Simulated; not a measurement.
# How settings change the result for AlP(100) slab, H on both faces (288 atoms)

Aim: see how far forces and energy of AlP(100) slab, H on both faces (288 atoms) move when the settings change, and what each change costs. A setting counts as converged where the r.m.s. difference of forces stays under 1 % of the r.m.s. force.

Program: an electronic-structure code. Level of theory: Kohn-Sham DFT, PBE, PAW (set soft_2), plane waves. Results are calculated unless marked as measured.

## (1) The structure

The cell holds 288 atoms: 126 Al, 126 P and 36 H. Its edges and angles: a = 11.589 Å, b = 11.589 Å, c = 48.607 Å, α = 90.0°, β = 90.0°, γ = 90.0°. It derives from AlP (zinc-blende). Zinc-blende AlP (a = 5.463 Å), (100) slab of 28 atomic planes, 3 x 3 surface cells, H on the broken bonds of both faces, 10 Å of vacuum; displaced by a Gaussian of 0.02 Å. Regions: slab, 252 atoms (126 Al and 126 P); hydrogen, 36 atoms (36 H). Vacuum lies along c.

Limits known from the start: Caps of real hydrogen don't mimic the fractional bonds of a polar compound, so surface states and strained caps may belong to the model. Beside vacuum, support functions can miss their usual error bounds without a warning. The Brillouin zone is sampled at Γ only, in a cell whose shortest periodic width is 12 Å.

## (2) Plane-wave single point

The first run fixes the reference, at a cutoff of 420 eV.

File input.yaml:

```yaml
crystal:
  lattice:
    - [11.58877, 0.0, 0.0]
    - [0.0, 11.58877, 0.0]
    - [0.0, 0.0, 48.6073]
  atoms:
    - { symbol: Al, position: [0.26542, 0.16781, 0.14734] }
    - { symbol: P, position: [0.26796, 0.33433, 0.12069] }
    - { symbol: Al, position: [0.10083, 0.33669, 0.20406] }
    - { symbol: P, position: [0.10318, 0.16805, 0.17597] }
    - { symbol: Al, position: [0.26675, 0.16846, 0.25966] }
    - { symbol: P, position: [0.26358, 0.33514, 0.23223] }
    - { symbol: Al, position: [0.10008, 0.33338, 0.31672] }
    - { symbol: P, position: [0.09837, 0.16726, 0.28811] }
    - { symbol: Al, position: [0.26592, 0.16661, 0.37209] }
    - { symbol: P, position: [0.26851, 0.33673, 0.34455] }
    - { symbol: Al, position: [0.10175, 0.00063, 0.42957] }
    - { symbol: P, position: [0.10453, 0.17098, 0.40084] }
    - { symbol: Al, position: [0.26701, 0.16857, 0.4849] }
    - { symbol: P, position: [0.26378, 0.33364, 0.45648] }
    - { symbol: Al, position: [0.10155, 0.33348, 0.54045] }
    - { symbol: P, position: [0.10161, 0.16929, 0.5135] }
    - { symbol: Al, position: [0.26747, 0.16558, 0.59729] }
    - { symbol: P, position: [0.26664, 0.33179, 0.56856] }
    - { symbol: Al, position: [0.10172, 0.33221, 0.65395] }
    - { symbol: P, position: [0.10191, 0.16912, 0.62543] }
    - { symbol: Al, position: [0.26679, 0.16703, 0.70981] }
    - { symbol: P, position: [0.26701, 0.33459, 0.6822] }
    - { symbol: Al, position: [0.10104, 0.33355, 0.76666] }
    - { symbol: P, position: [0.09711, 0.16944, 0.73735] }
    - { symbol: Al, position: [0.26736, 0.16842, 0.82176] }
    - { symbol: P, position: [0.26953, 0.33256, 0.7942] }
    - { symbol: Al, position: [0.10031, 0.33537, 0.87821] }
    - { symbol: P, position: [0.10022, 0.16357, 0.85058] }
    - { symbol: Al, position: [0.26509, 0.50005, 0.14761] }
    - { symbol: P, position: [0.26338, 0.66915, 0.11969] }
    - { symbol: Al, position: [0.09998, 0.66405, 0.20386] }
    - { symbol: P, position: [0.09891, 0.49995, 0.17563] }
    [... 250 atom lines left out ...]
    - { symbol: H, position: [0.8799, 0.66584, 0.89734] }
    - { symbol: H, position: [0.65315, 0.66888, 0.89739] }
    - { symbol: H, position: [0.03198, 0.99879, 0.10298] }
    - { symbol: H, position: [0.83139, 0.99857, 0.10294] }
    - { symbol: H, position: [0.87365, 0.00035, 0.89725] }
    - { symbol: H, position: [0.65346, 0.0006, 0.89682] }
kpoints:
  mp_grid: { grid: [1, 1, 1] }
hamiltonian:
  xc: pbe
scf:
  occupations: { method: gaussian, width: 0.05 }
output:
  forces: true
  populations: true
  dos:
    method: { smearing: { sigma: 0.15 } }
    de: 0.1
    projected:
      site_lists:
        Al: [Al]
        H: [H]
        P: [P]
        hydrogen: [252, 253, 254, 255, 256, 257, 258, 259, 260, 261, 262, 263, 264, 265, 266, 267, 268, 269, 270, 271, 272, 273, 274, 275, 276, 277, 278, 279, 280, 281, 282, 283, 284, 285, 286, 287]
  eigenvalues: true
  write_density: true
  write_potential: true
  volumetric_format: npy
  elf: true
```

Command:

```
> dft run input.yaml --threads 8 --pin off --max-ram 15872MiB --backend cpu --events-out ev --progress --plain --runs-dir out
```

Numbers of over 12 decimals in the logs are rounded to 6 here.

Log:

```text
Engine: dft, aarch64-unknown-linux-gnu
Pseudopotentials: kind: paw
Pseudopotential: Al, paw, valence charge 3, recommended cutoff 420 eV (normal), Al.paw
Pseudopotential: P, paw, valence charge 5, recommended cutoff 420 eV (normal), P.paw
Pseudopotential: H, paw, valence charge 1, recommended cutoff 420 eV (normal), H.paw
[... 5 lines on functional and potentials left out ...]
Crystal: 288 atoms, lattice volume = 6527.940 Å³
Basis set: ecut = 420 eV, 127627 PW (Γ), exchange–correlation on 160×160×720 points (8 copies of the dense FFT grid, shifted against one another)
Bands: 810, of which v1, the nominal top of the filled ones, is band 522 counted from 1 (521 counted from 0)
Symmetry: 1 space group operations
Space group: P1 (ITA 1), of the structure as read, at distance tolerance 1.9e-4 Å
k-points: 1
[... 7 lines on functional and potentials left out ...]
Initial density: superposition of atomic densities (neutral atoms: chi_scale 0, normalization atom), corrected by the library's trained network
Initial wavefunctions: pseudopotential atomic-orbital guess
Functional: x = pbe(κ = 0.804, μ = 0.219515), c = pbe(β = 0.066725)
SCF iter   1: F=—  HF=-163631.810052 eV  |F-HF|=—  |Δ(HF+E_count)|=         —  Δρ=5.88e-3  dr2=1.18e2  ethr=1.77e-3  ⟨swp⟩=8.0  Hψ=4654  notcnv=0  defer=169
preconditioner: auto → Resta (q_TF=auto, 2.010 Å⁻¹)  ε∞=4.1  [insulator: Δε(μ)=0.638 eV  Ē_g=8.497 eV  σ=0.050 eV  W_gap=1.00  n_scr=922 (ndim 8)  ℏωp=14.8 eV  f_vac=0.164  D(μ)=0.00/eV (n_scr^D=0)  ε∞_Penn≈4.1  vacuum switching on, ρ_ref=5.2e-3 e/Å³]
SCF iter   2: F=—  HF=-163729.828174 eV  |F-HF|=—  |Δ(HF+E_count)|=    9.80e1  Δρ=4.16e-2  dr2=2.48e4  ethr=1.77e-3  ⟨swp⟩=4.0  Hψ=1189  notcnv=0  defer=255  recentre
preconditioner: auto → LDOS  [metal: Δε(μ)=0.040 eV  Ē_g=8.321 eV  σ=0.050 eV  W_gap=0.42  n_scr=922 (ndim 8)  ℏωp=14.8 eV  f_vac=0.165  D(μ)=90.90/eV (n_scr^D=416)  β→1.0]
SCF iter   3: F=—  HF=-163631.115555 eV  |F-HF|=—  |Δ(HF+E_count)|=    9.87e1  Δρ=5.43e-3  dr2=1.16e2  ethr=1.77e-3  ⟨swp⟩=3.0  Hψ=1005  notcnv=0  defer=187
SCF iter   4: F=—  HF=-163628.846017 eV  |F-HF|=—  |Δ(HF+E_count)|=    2.27e0  Δρ=4.45e-3  dr2=1.06e2  ethr=1.77e-3  ⟨swp⟩=1.0  Hψ=932  notcnv=0  defer=190
SCF iter   5: F=—  HF=-163628.565732 eV  |F-HF|=—  |Δ(HF+E_count)|=   2.80e-1  Δρ=5.88e-3  dr2=5.60e1  ethr=1.77e-3  ⟨swp⟩=1.0  Hψ=932  notcnv=0  defer=185
SCF iter   6: F=—  HF=-163627.989320 eV  |F-HF|=—  |Δ(HF+E_count)|=   5.76e-1  Δρ=4.01e-3  dr2=4.10e1  ethr=1.77e-3  ⟨swp⟩=2.0  Hψ=575  notcnv=0  defer=187
SCF iter   7: F=—  HF=-163627.556353 eV  |F-HF|=—  |Δ(HF+E_count)|=   4.33e-1  Δρ=2.26e-3  dr2=3.17e1  ethr=1.77e-3  ⟨swp⟩=1.0  Hψ=932  notcnv=0  defer=189
SCF iter   8: F=—  HF=-163626.938912 eV  |F-HF|=—  |Δ(HF+E_count)|=   6.17e-1  Δρ=2.14e-3  dr2=2.85e1  ethr=1.77e-3  ⟨swp⟩=1.0  Hψ=535  notcnv=0  defer=189
SCF iter   9: F=—  HF=-163626.685889 eV  |F-HF|=—  |Δ(HF+E_count)|=   2.53e-1  Δρ=4.68e-3  dr2=1.74e1  ethr=1.77e-3  ⟨swp⟩=1.0  Hψ=932  notcnv=0  defer=202
SCF iter  10: F=—  HF=-163626.396551 eV  |F-HF|=—  |Δ(HF+E_count)|=   2.89e-1  Δρ=2.22e-3  dr2=5.87e0  ethr=1.67e-3  ⟨swp⟩=1.0  Hψ=535  notcnv=0  defer=207
[...]
SCF iter  35: F=—  HF=-163626.207868 eV  |F-HF|=—  |Δ(HF+E_count)|=   8.36e-8  Δρ=5.11e-6  dr2=4.74e-6  ethr=6.11e-10  ⟨swp⟩=2.0  Hψ=543  notcnv=0  defer=267
SCF iter  36: F=—  HF=-163626.207868 eV  |F-HF|=—  |Δ(HF+E_count)|=   4.25e-8  Δρ=4.27e-6  dr2=4.11e-6  ethr=4.54e-10  ⟨swp⟩=2.0  Hψ=786  notcnv=0  defer=267
SCF iter  37: F=—  HF=-163626.207867 eV  |F-HF|=—  |Δ(HF+E_count)|=   3.61e-7  Δρ=3.62e-6  dr2=2.54e-6  ethr=3.94e-10  ⟨swp⟩=2.0  Hψ=794  notcnv=0  defer=267
SCF iter  38: F=—  HF=-163626.207867 eV  |F-HF|=—  |Δ(HF+E_count)|=   1.47e-8  Δρ=3.08e-6  dr2=2.00e-6  ethr=2.44e-10  ⟨swp⟩=2.0  Hψ=666  notcnv=0  defer=267
SCF iter  39: F=—  HF=-163626.207867 eV  |F-HF|=—  |Δ(HF+E_count)|=   6.87e-8  Δρ=2.40e-6  dr2=1.38e-6  ethr=1.91e-10  ⟨swp⟩=2.0  Hψ=932  notcnv=0  defer=267
SCF iter  40: F=—  HF=-163626.207867 eV  |F-HF|=—  |Δ(HF+E_count)|=   6.10e-8  Δρ=1.47e-6  dr2=8.83e-7  ethr=1.32e-10  ⟨swp⟩=2.0  Hψ=1077  notcnv=0  defer=267
SCF iter  41: F=—  HF=-163626.207867 eV  |F-HF|=—  |Δ(HF+E_count)|=   1.30e-7  Δρ=1.25e-6  dr2=2.37e-7  ethr=8.46e-11  ⟨swp⟩=2.0  Hψ=932  notcnv=0  defer=267
SCF iter  42: F=—  HF=-163626.207867 eV  |F-HF|=—  |Δ(HF+E_count)|=   2.68e-8  Δρ=9.58e-7  dr2=1.34e-7  ethr=2.27e-11  ⟨swp⟩=2.0  Hψ=939  notcnv=0  defer=267
SCF iter  43: F=—  HF=-163626.207867 eV  |F-HF|=—  |Δ(HF+E_count)|=   1.86e-9  Δρ=8.53e-7  dr2=1.04e-7  ethr=9.58e-12  ⟨swp⟩=27.0  Hψ=9610  notcnv=0
SCF iter  44: F=-163626.207867 eV  HF=-163626.207867 eV  |F-HF|=3.82e-8  |Δ(HF+E_count)|=   1.48e-9  Δρ=7.51e-7  dr2=7.86e-8  ethr=9.58e-12  ⟨swp⟩=9.0  Hψ=4322  notcnv=0
SCF 1 converged in 44 iterations: F = -163626.207867 eV  dr2 = 7.86e-8
  greatest PAW one-centre occupation: 0.780 electrons in one spin orbital (limit 2), on the P atom at site 59 (counted from 0), in its partial waves of l = 0
WARN: The output density's exchange-correlation potential varies sharply where the density is thin. Do not read a vacuum level from v_tot or v_xc, or from such a field of the output density. On a cell that repeats whose density bears no net charge and no dipole along the vacuum's axis use v_es (v_loc + v_h of the components); [...]
SCF converged after 44 iterations
Free energy (F): -163626.207867 eV
Harris-Foulkes:  -163626.207867 eV  (|F-HF|=3.82e-8)
Internal energy: -163626.089797 eV  (E = F + TS)
E sigma→0 (E₀):  -163626.148832 eV
Entropy (-TS):   -0.118070 eV (-0.410 meV/atom)
Fermi energy:    4.612489 eV
--- Per-component energies (eV) ---
  E_band       = -1434.914791
  E_kinetic    = 12374.305885
  E_local      = -215961.332784  (includes V_loc(G=0)·N_el)
  E_nonlocal   = 5682.730432
  E_hartree    = 104850.551930
  E_xc         = -13125.130633
  E_vxc        = -11773.239702  (∫ρ·V_xc dr)
  E_paw        = -130674.033394  (= ΣΔE_a)
  E_vpaw       = -1458.448008  (= ΣTr[D̂ρ^β])
  E_aug_tail   = -0.043309  (compensation charges beyond the density's cutoff)
  E_ewald      = 73226.862076
  E_smearing   = -0.118070  (= −TS)
  E_closure    = -0.000000  (closes the sum)
  Σ components = -163626.207867   (vs F -163626.207867, Δ=0.00e0)
--- Forces (eV/Å), atoms counted from 1 ---
  atom   1  Al     0.43326361    -0.20165671     0.60791372
  atom   2  P      0.12210176    -0.05639727    -0.12704287
  atom   3  Al    -0.40130315    -0.30366899     0.29907542
  atom   4  P     -0.41734713    -0.04146241    -0.52459348
  atom   5  Al    -0.07482755     0.06957382     0.43204934
  atom   6  P      0.47177456     0.04270673    -0.40758038
  atom   7  Al    -0.04561005     0.10175197     0.05432116
  atom   8  P      0.22031375    -0.05547957    -0.11280323
  atom   9  Al     0.37392569     0.22980533     0.10256915
  atom  10  P     -0.26534517    -0.41883891    -0.16499939
  atom  11  Al    -0.37577979     0.03702726    -0.48240482
  atom  12  P     -0.72767531    -0.64373936    -0.17264087
  atom  13  Al     0.10259186    -0.08569679     0.21800775
  atom  14  P      0.71279084     0.11761809     0.22991513
[...]
atom 287  H      0.82526451    -0.00619978     0.94438647
  atom 288  H     -0.17684270    -0.00126892     0.35611826
  max |Σ_I F_I| component: 1.29e-4 eV/Å
--- Band table (eV) ---
  k-point 0: bands = ["-10.1095", "-9.7753", "-9.7050", "-9.5297", [... 794 levels ...], "8.6279", "8.6349", "8.6552", "8.6587", "8.6669", "8.6881", "8.7007", "8.7139", "8.7226", "8.7360", "8.7469", "8.7612"]
--- Löwdin populations: 288 sites ---
  site symbol       q [e]
     0     Al      2.6570
     1      P      4.9512
     2     Al      2.6151
[...]
287      H      1.1013
  spilling = 0.008671 (of n_electrons = 1044.000000)
```

Wall time 7 min (8 threads of Arm Neoverse V1, shared host); peak memory 11 GiB; 55 min of CPU time.

In the SCF lines HF is the Harris–Foulkes energy and dr2 the Hartree energy of the density residual, in eV; the loop may stop once dr2 is under the threshold and the program's other checks hold. Hψ counts applications of the Hamiltonian.

The program notes that the exchange-correlation potential is rough where the density is thin.

Numbers from this run:

```yaml
free_energy: -163626.2079 eV
free_energy_per_atom: -568.1466 eV/atom
scf_cycles: 44
r_m_s_force_component: 0.3446 eV/Å
longest_force: 1.837 eV/Å
fermi_energy: 4.612 eV
levels_partly_filled_by_over_2_per_cent: 6
spilling_of_the_projection: 0.008671
```

The r.m.s. force component of 0.34 eV/Å sets the scale for the differences below.

## (3) Support functions high

The cell is solved in localised support functions.

This step: Kohn-Sham DFT, PBE, PAW (set soft_2), localised support functions (high).

input.yaml, the sections that differ from step 2:

```yaml
scf:
  occupations: { method: gaussian, width: 0.05 }
  eigensolver: { kind: { support_functions: { accuracy: high } } }
  mixing: { beta: 0.2 }
  max_iter: 150
output:
  forces: true
  populations: true
  dos:
    method: { smearing: { sigma: 0.15 } }
    de: 0.1
    projected:
      site_lists:
        Al: [Al]
        H: [H]
        P: [P]
        hydrogen: [252, 253, 254, 255, 256, 257, 258, 259, 260, 261, 262, 263, 264, 265, 266, 267, 268, 269, 270, 271, 272, 273, 274, 275, 276, 277, 278, 279, 280, 281, 282, 283, 284, 285, 286, 287]
# crystal, kpoints, hamiltonian: as in step 2
```

Log:

```text
Warning: scf.eigensolver.kind.support_functions: disabling space-group detection — the functions' gradient is summed over unrotated k-points, so no spatial operation reduces the k-mesh or symmetrises the density; time reversal is kept, so that k and −k are solved as one point where they differ and the mesh holds both, and exact exchange and, on two spinor components, a DFT+U term hold to it where the run has them: [...]
settings of this run that can trade accuracy for cost: scf.eigensolver.kind.support_functions [...]
Engine: dft, aarch64-unknown-linux-gnu
Pseudopotentials: kind: paw
Pseudopotential: Al, paw, valence charge 3, recommended cutoff 420 eV (normal), Al.paw
Pseudopotential: P, paw, valence charge 5, recommended cutoff 420 eV (normal), P.paw
Pseudopotential: H, paw, valence charge 1, recommended cutoff 420 eV (normal), H.paw
Functional definition: PBE
  parameter kappa = 0.804
  parameter beta = 0.066725
  exchange = pbe_x(kappa = kappa, mu = beta*pi^2/3)
  correlation = pbe_c(beta = beta)
Error: memory limit exceeded: the `scf loop` phase needs 17.79 GiB against the run's memory maximum of 15.50 GiB; largest carriers: support functions 12.25 GiB, kept support functions 2.06 GiB, density mixer 1.26 GiB, ion tables 0.53 GiB, unmodelled-tail allowance 0.47 GiB; [...]
with nothing else changed it takes a maximum of at least 17.80 GiB, with nothing to spare, and 19.58 GiB leaves up to a tenth: --max-ram 19.58GiB where that set the maximum, else more of the term that did, and with no share typed, where 19.58 GiB is over 0.88 of the host's memory or its container's limit, [...]
```

Elapsed: 1.8 s, on 8 threads; peak memory 0.9 GiB.

The run ended with an error.

The program's message: “Error: memory limit exceeded: the `scf loop` phase needs 17.79 GiB against the run's memory maximum of 15.50 GiB; largest carriers: support functions 12.25 GiB, kept support functions 2.06 GiB, densit …”

The refusal is over memory: the job needs 17.79 GiB where 15.50 GiB were allowed.

## (4) Support functions high

After the refusal for memory the run is tried again with basis.xc_grid typed, in the hope of saving memory. Against the reference, the basis becomes support functions and the exchange-correlation grid changes.

input.yaml: that of step 3 with these lines changed.

```diff
@@ -28 +28,3 @@
         hydrogen: [252, 253, 254, 255, 256, 257, 258, 259, 260, 261, 262, 263, 264, 265, 266, 267, 268, 269, 270, 271, 272, 273, 274, 275, 276, 277, 278, 279, 280, 281, 282, 283, 284, 285, 286, 287]
+basis:
+  xc_grid: 1
```

Log:

```text
Warning: scf.eigensolver.kind.support_functions: disabling space-group detection — the functions' gradient is summed over unrotated k-points, so no spatial operation reduces the k-mesh or symmetrises the density; time reversal is kept, so that k and −k are solved as one point where they differ and the mesh holds both, and exact exchange and, on two spinor components, a DFT+U term hold to it where the run has them: [...]
Warning: support functions under the default level of basis.xc_grid: at basis.xc_grid: 1 exchange and correlation are summed on fewer points, where forces can miss the bounds of the functions' level; take no difference of energies between a run at 1 and one at another level, and run at basis.xc_grid: [...]
settings of this run that can trade accuracy for cost: scf.eigensolver.kind.support_functions [...]
Engine: dft, aarch64-unknown-linux-gnu
Pseudopotentials: kind: paw
Pseudopotential: Al, paw, valence charge 3, recommended cutoff 420 eV (normal), Al.paw
Pseudopotential: P, paw, valence charge 5, recommended cutoff 420 eV (normal), P.paw
Pseudopotential: H, paw, valence charge 1, recommended cutoff 420 eV (normal), H.paw
Functional definition: PBE
  parameter kappa = 0.804
  parameter beta = 0.066725
  exchange = pbe_x(kappa = kappa, mu = beta*pi^2/3)
  correlation = pbe_c(beta = beta)
Error: memory limit exceeded: the `scf loop` phase needs 17.70 GiB against the run's memory maximum of 15.50 GiB; largest carriers: support functions 12.25 GiB, kept support functions 2.06 GiB, density mixer 1.26 GiB, iteration grids 0.74 GiB, unmodelled-tail allowance 0.47 GiB; [...]
with nothing else changed it takes a maximum of at least 17.71 GiB, with nothing to spare, and 19.48 GiB leaves up to a tenth: --max-ram 19.48GiB where that set the maximum, else more of the term that did, and with no share typed, where 19.48 GiB is over 0.88 of the host's memory or its container's limit, [...]
```

It took 1.8 s on 8 threads; peak memory 0.91 GiB.

The run ended with an error.

The program's message: “Error: memory limit exceeded: the `scf loop` phase needs 17.70 GiB against the run's memory maximum of 15.50 GiB; largest carriers: support functions 12.25 GiB, kept support functions 2.06 GiB, densit …”

The refusal is over memory: the job needs 17.70 GiB where 15.50 GiB were allowed.

[end of part 1 of 3]

[Logs are printed without paths, hosts, clocks, repeated set-up lines and the standing remarks that a program may print on its own settings, such as how far it seeks lower states.]

[Hosts, paths, dates, database ids (printed as entryN), source tags and the programs' standing remarks are cut or masked in the printed files.]
